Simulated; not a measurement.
### TiSi (model cell, started as rocksalt type): from the cell to its phonons

It takes space group Fm-3m (No. 225, cubic). The conventional cell has a = 5.037 Å, b = 5.037 Å, c = 5.037 Å, α = 90.00°, β = 90.00°, γ = 90.00°. Ti has 6 Si at 2.52 Å nearest. Si has 6 Ti at 2.52 Å nearest. Farther neighbours are not listed.

```xyz
2
Lattice="0.0000 2.5187 2.5187 2.5187 0.0000 2.5187 2.5187 2.5187 0.0000" Properties=species:S:1:pos:R:3 pbc="T T T"
Ti    0.0000    0.0000    0.0000
Si    2.5187    2.5187    2.5187
```

| Quantity | Value |
| --- | --- |
| method | DFT PBEsol, scalar-relativistic, plane waves, PAW |
| program | unnamed code |
| settings of one run | cutoff 420 eV, 12×12×12 k-mesh, 4×4×4 q-mesh, Methfessel-Paxton occupations, smearing width 0.15 eV |
| cost | 4 runs, 1.9 min in all on 4 threads of AMD EPYC 7R43, shared host (the runs of this entry) |
| notes | The structure was built from a prototype and need not be the compound’s stable phase. With no gap, or one that is small against the smearing, the frequencies hang on the k mesh and the smearing, most of all near Kohn anomalies. The starting cell was built on a prototype and not taken from a measurement, so the phase need not exist. These are harmonic frequencies at zero temperature: anharmonic shifts, linewidths and thermal expansion are left out. |
| space group after relaxation (within 0.01 Å) | Fm-3m |
| volume per atom | 16.0 Å³ |
| electronic character | no gap on this mesh |
| highest optical mode at the zone centre (no LO-TO term) | 411 cm⁻¹ |
| lowest optical zone-centre mode | 411 cm⁻¹ |
| lowest mode on the q mesh (acoustic modes at Γ apart) | 79.9 cm⁻¹ |
| highest frequency on the path or at a solved wavevector | 411 cm⁻¹ |
| zero-point energy per atom | 51.0 meV |
| heat capacity at 300 K | 21.3 J/(mol atoms K) |
| vibrational entropy at 300 K | 22.3 J/(mol atoms K) |
| Debye temperature (second moment) | 545 K |
| imaginary modes on the 4×4×4 q mesh | none |

The structure is a minimum as far as tested: no mode is imaginary at the 8 irreducible wavevectors of the 4×4×4 mesh, and the softest away from the acoustic zeros lies at 80 cm⁻¹. The optical modes at Γ form one degenerate level at 411 cm⁻¹.

[Logs are printed without paths, hosts, clocks, repeated set-up lines and the standing remarks that a program may print on its own settings, such as how far it seeks lower states.]

[Hosts, paths, dates, database ids (printed as entryN), source tags and the programs' standing remarks are cut or masked in the printed files.]
